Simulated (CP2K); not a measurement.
# Core excitations of 2-ethynylpyridine, part 3 of 3

Aim: the absorption lines of gas-phase 2-ethynylpyridine (C K edge), atom by atom, and how they depend on functional, basis and the core-level correction.

CP2K 2026.2; core excitations of 2-ethynylpyridine by linear-response TDDFT with core-valence separation.

So far. Step 2 (Geometry): The optimisation converged. Bond lengths (Å): C1–C2 1.214, C2–C3 1.432, C3–C4 1.409, C3–N8 1.356, C4–C5 1.393, C5–C6 1.396, C6–C7 1.399, C7–N8 1.341, C–H 1.069 to 1.093. Step 4 (GW2X correction, C K edge): Against PBEh(45%) in aug-cc-pVDZ, the leading lines move by +5.90 eV (C1, to 287.22), +5.81 eV (C2, to 287.41), +5.46 eV (C3, to 287.59), +5.67 eV (C4, to 286.95), +5.84 eV (C5, to 287.03) and +5.70 eV (C6, to 286.92).

### 6. Another basis, C K edge

Level of this step: core excitations by linear-response TDDFT with core-valence separation, all-electron GAPW, PBEh(45%) (CP2K).

Changed: basis from aug-cc-pVDZ to pc-2.

run.inp reads:

```
&GLOBAL
  PROJECT mol
  RUN_TYPE ENERGY
  PRINT_LEVEL LOW
  PREFERRED_DIAG_LIBRARY SCALAPACK
&END GLOBAL
&FORCE_EVAL
  &DFT
    BASIS_SET_FILE_NAME EMSL_BASIS_SETS
    POTENTIAL_FILE_NAME POTENTIAL
    AUTO_BASIS RI_XAS MEDIUM
    CHARGE 0
    &MGRID
      CUTOFF 300
      REL_CUTOFF 50
      NGRIDS 5
    &END MGRID
    &QS
      METHOD GAPW
    &END QS
    &POISSON
      PERIODIC NONE
      PSOLVER WAVELET
    &END POISSON
    &SCF
      SCF_GUESS ATOMIC
      EPS_SCF 1.0E-07
      MAX_SCF 60
    &END SCF
    &XC
      &XC_FUNCTIONAL
        &HYB_GGA_XC_PBEH
          _BETA 0.45
        &END HYB_GGA_XC_PBEH
      &END XC_FUNCTIONAL
      &HF
        FRACTION 0.45
        &MEMORY
          MAX_MEMORY 4800
        &END MEMORY
      &END HF
    &END XC
    &XAS_TDP
      &DONOR_STATES
        DEFINE_EXCITED BY_INDEX
        ATOM_LIST 1 2 3 4 5 6
        STATE_TYPES 1s 1s 1s 1s 1s 1s
        N_SEARCH 8
        LOCALIZE
      &END DONOR_STATES
      TAMM_DANCOFF T
      N_EXCITED 30
      GRID C 150 200
      &KERNEL
        RI_REGION 3
        &XC_FUNCTIONAL
          &HYB_GGA_XC_PBEH
            _BETA 0.45
          &END HYB_GGA_XC_PBEH
        &END XC_FUNCTIONAL
        &EXACT_EXCHANGE
          FRACTION 0.45
        &END EXACT_EXCHANGE
      &END KERNEL
    &END XAS_TDP
    &LOCALIZE
    &END LOCALIZE
  &END DFT
  &SUBSYS
    &CELL
      ABC 16 16 16
      PERIODIC NONE
    &END CELL
    &TOPOLOGY
      &CENTER_COORDINATES
      &END CENTER_COORDINATES
    &END TOPOLOGY
    &COORD
      C     3.272574   -0.699290   -0.412241
      C     2.079331   -0.513988   -0.285740
      C     0.678194   -0.269591   -0.118092
      C     0.217403    1.037387    0.135234
      C    -1.149730    1.245426    0.302575
      C    -2.011046    0.150001    0.219476
      C    -1.459785   -1.110231   -0.036319
      N    -0.150162   -1.339977   -0.208124
      H     4.320272   -0.879585   -0.528624
      H     0.929941    1.858386    0.196632
      H    -1.534724    2.246512    0.496015
      H    -3.086753    0.264240    0.348109
      H    -2.105516   -1.989288   -0.108902
    &END COORD
    &KIND C
      BASIS_SET pc-2
      POTENTIAL ALL
    &END KIND
    &KIND N
      BASIS_SET pc-2
      POTENTIAL ALL
    &END KIND
    &KIND H
      BASIS_SET pc-2
      POTENTIAL ALL
    &END KIND
  &END SUBSYS
&END FORCE_EVAL
```

The run is started by

```sh
$ OMP_NUM_THREADS=2 cp2k.psmp -i run.inp -o run.out
```

Numbers of over 12 decimals in the logs are rounded to 6 here.

Log:

```text
 [... SCF ...]
 Total energy:                                              -324.172738
 [...]
  # Start of calculations for donor state of type 1s for atom   4 of kind C
    The following localized MO(s) have been associated with the donor state(s)
    based on the overlap with the components of a minimal STO basis:
                                             Spin   MO index     overlap(sum)
                                                1          5          0.99878
[...]
Mulliken population analysis retricted to the associated MO(s) yields:
                                                  Spin  MO index     charge
                                                     1         7      1.000
    Calculations done:
    First singlet XAS excitation energy (eV):                281.241703
  !===========================================================================!
  !     End of TDDFPT driven X-rays absorption spectroscopy calculations      !
  !===========================================================================!
 ENERGY| Total FORCE_EVAL ( QS ) energy [hartree]           -324.172738
```

The job ended after 3.9 min (2 threads of Arm Neoverse V1, shared host; peak memory 5.5 GiB).

Against PBEh(45%) in aug-cc-pVDZ, the leading lines move by -0.37 eV (C1, to 280.95), -0.36 eV (C2, to 281.24), -0.28 eV (C3, to 281.85), -0.27 eV (C4, to 281.01), -0.29 eV (C5, to 280.90) and -0.30 eV (C6, to 280.92); the strength of C1's goes from 0.0421 to 0.0447.

```tsv
atom	energy (eV)	states	strength, one atom
C1 (bonded to C and H)	280.95	1	0.0447
	281.85	1	0.0507
	284.48	1	0.0117
	285.40	1	0.0050
C2 (bonded to 2 C)	281.24	1	0.0280
	281.77	1	0.0559
	283.60	1	0.0025
	284.34	1	0.0307
C3 (bonded to 2 C and N)	281.85	1	0.0517
	285.91	1	0.0028
	286.78	1	0.0042
	287.00	1	0.0112
C4 (bonded to 2 C and H)	281.01	1	0.0539
	284.62	1	0.0170
	285.69	1	0.0015
	286.16	1	0.0039
C5 (bonded to 2 C and H)	280.90	1	0.0569
	284.63	1	0.0169
	286.68	1	0.0075
	286.75	1	0.0057
C6 (bonded to 2 C and H)	280.92	1	0.0509
	284.40	1	0.0170
	285.93	1	0.0016
	286.20	1	0.0106
```

### 7. Full TDDFT, C K edge

Changed: the Tamm–Dancoff approximation dropped. The orbitals of the earlier run with this functional and basis are copied in, so most of the SCF is skipped.

run.inp reads:

```
&GLOBAL
  PROJECT mol
  RUN_TYPE ENERGY
  PRINT_LEVEL LOW
  PREFERRED_DIAG_LIBRARY SCALAPACK
&END GLOBAL
&FORCE_EVAL
  &DFT
    BASIS_SET_FILE_NAME EMSL_BASIS_SETS
    POTENTIAL_FILE_NAME POTENTIAL
    AUTO_BASIS RI_XAS MEDIUM
    CHARGE 0
    &MGRID
      CUTOFF 300
      REL_CUTOFF 50
      NGRIDS 5
    &END MGRID
    &QS
      METHOD GAPW
    &END QS
    &POISSON
      PERIODIC NONE
      PSOLVER WAVELET
    &END POISSON
    &SCF
      SCF_GUESS RESTART
      EPS_SCF 1.0E-07
      MAX_SCF 60
    &END SCF
    &XC
      &XC_FUNCTIONAL
        &HYB_GGA_XC_PBEH
          _BETA 0.45
        &END HYB_GGA_XC_PBEH
      &END XC_FUNCTIONAL
      &HF
        FRACTION 0.45
        &MEMORY
          MAX_MEMORY 4800
        &END MEMORY
      &END HF
    &END XC
    &XAS_TDP
      &DONOR_STATES
        DEFINE_EXCITED BY_INDEX
        ATOM_LIST 1 2 3 4 5 6
        STATE_TYPES 1s 1s 1s 1s 1s 1s
        N_SEARCH 8
        LOCALIZE
      &END DONOR_STATES
      TAMM_DANCOFF F
      N_EXCITED 30
      GRID C 150 200
      &KERNEL
        RI_REGION 3
        &XC_FUNCTIONAL
          &HYB_GGA_XC_PBEH
            _BETA 0.45
          &END HYB_GGA_XC_PBEH
        &END XC_FUNCTIONAL
        &EXACT_EXCHANGE
          FRACTION 0.45
        &END EXACT_EXCHANGE
      &END KERNEL
    &END XAS_TDP
    &LOCALIZE
    &END LOCALIZE
  &END DFT
  &SUBSYS
    &CELL
      ABC 16 16 16
      PERIODIC NONE
    &END CELL
    &TOPOLOGY
      &CENTER_COORDINATES
      &END CENTER_COORDINATES
    &END TOPOLOGY
    &COORD
      C     3.272574   -0.699290   -0.412241
      C     2.079331   -0.513988   -0.285740
      C     0.678194   -0.269591   -0.118092
      C     0.217403    1.037387    0.135234
      C    -1.149730    1.245426    0.302575
      C    -2.011046    0.150001    0.219476
      C    -1.459785   -1.110231   -0.036319
      N    -0.150162   -1.339977   -0.208124
      H     4.320272   -0.879585   -0.528624
      H     0.929941    1.858386    0.196632
      H    -1.534724    2.246512    0.496015
      H    -3.086753    0.264240    0.348109
      H    -2.105516   -1.989288   -0.108902
    &END COORD
    &KIND C
      BASIS_SET aug-cc-pVDZ
      POTENTIAL ALL
    &END KIND
    &KIND N
      BASIS_SET aug-cc-pVDZ
      POTENTIAL ALL
    &END KIND
    &KIND H
      BASIS_SET aug-cc-pVDZ
      POTENTIAL ALL
    &END KIND
  &END SUBSYS
&END FORCE_EVAL
```

Log:

```text
 [... SCF ...]
 Total energy:                                              -324.099017
 [...]
  # Start of calculations for donor state of type 1s for atom   4 of kind C
    The following localized MO(s) have been associated with the donor state(s)
    based on the overlap with the components of a minimal STO basis:
                                             Spin   MO index     overlap(sum)
                                                1          5          0.97502
[...]
Mulliken population analysis retricted to the associated MO(s) yields:
                                                  Spin  MO index     charge
                                                     1         7      0.982
    Calculations done:
    First singlet XAS excitation energy (eV):                281.598409
  !===========================================================================!
  !     End of TDDFPT driven X-rays absorption spectroscopy calculations      !
  !===========================================================================!
 ENERGY| Total FORCE_EVAL ( QS ) energy [hartree]           -324.099017
```

The job ended after 70 s (2 threads; peak memory 3.5 GiB).

Against PBEh(45%) in aug-cc-pVDZ, the leading lines move by 0.00 eV (C1, to 281.32), 0.00 eV (C2, to 281.60), 0.00 eV (C3, to 282.13), 0.00 eV (C4, to 281.28), 0.00 eV (C5, to 281.19) and -0.01 eV (C6, to 281.21).

### 8. The C K edge level by level

```tsv
level	exact exchange (%)	C1 (eV)	C2 (eV)	C3 (eV)	C4 (eV)	C5 (eV)	C6 (eV)
PBE0	25	275.40	276.70*	276.45	275.62	275.61	275.46
PBEh(45%)	45	281.32	281.60	282.13	281.28	281.19	281.22
PBEh(45%) + GW2X	45	287.22	287.41	287.59	286.95	287.03	286.92
```

Leading lines; a star marks one with a weaker line over the strength cut below it.

### 9. Results

```yaml
c_1s_ionisation_energy_pbeh_45_gw2x: C1 292.14, C2 292.14, C3 293.35, C4 292.33, C5 292.72 and C6 292.28 eV
c_k_edge_leading_lines_pbeh_45_gw2x: C1 287.22 eV, C2 287.41 eV, C3 287.59 eV, C4 286.95 eV, C5 287.03 eV and C6 286.92 eV
```

What this shows: At the C K edge the leading line of C1 moves from 275.4 eV (PBE0) to 281.3 eV (PBEh(45%)); with GW2X it lies at 287.2 eV (PBEh(45%)). At PBEh(45%) + GW2X the leading lines run from C6 (bonded to 2 C and H) to C3 (bonded to 2 C and N) over 0.67 eV. Lines are vertical, at one geometry, with no vibrational structure. GW2X ionisation energies and lines can be off by 1 to 2 eV either way, and a good line position may hide errors that cancel. These values hold no scalar relativity, about 0.1 eV for C 1s. Rydberg lines, and the discretised continuum above threshold, depend on the basis and the box.

[Banner, clock and machine lines of the logs are left out without a mark of their own.]

[Logs are printed without paths, hosts, clocks, repeated set-up lines and the standing remarks that a program may print on its own settings, such as how far it seeks lower states.]

[Hosts, paths, dates, database ids (printed as entryN), source tags and the programs' standing remarks are cut or masked in the printed files.]
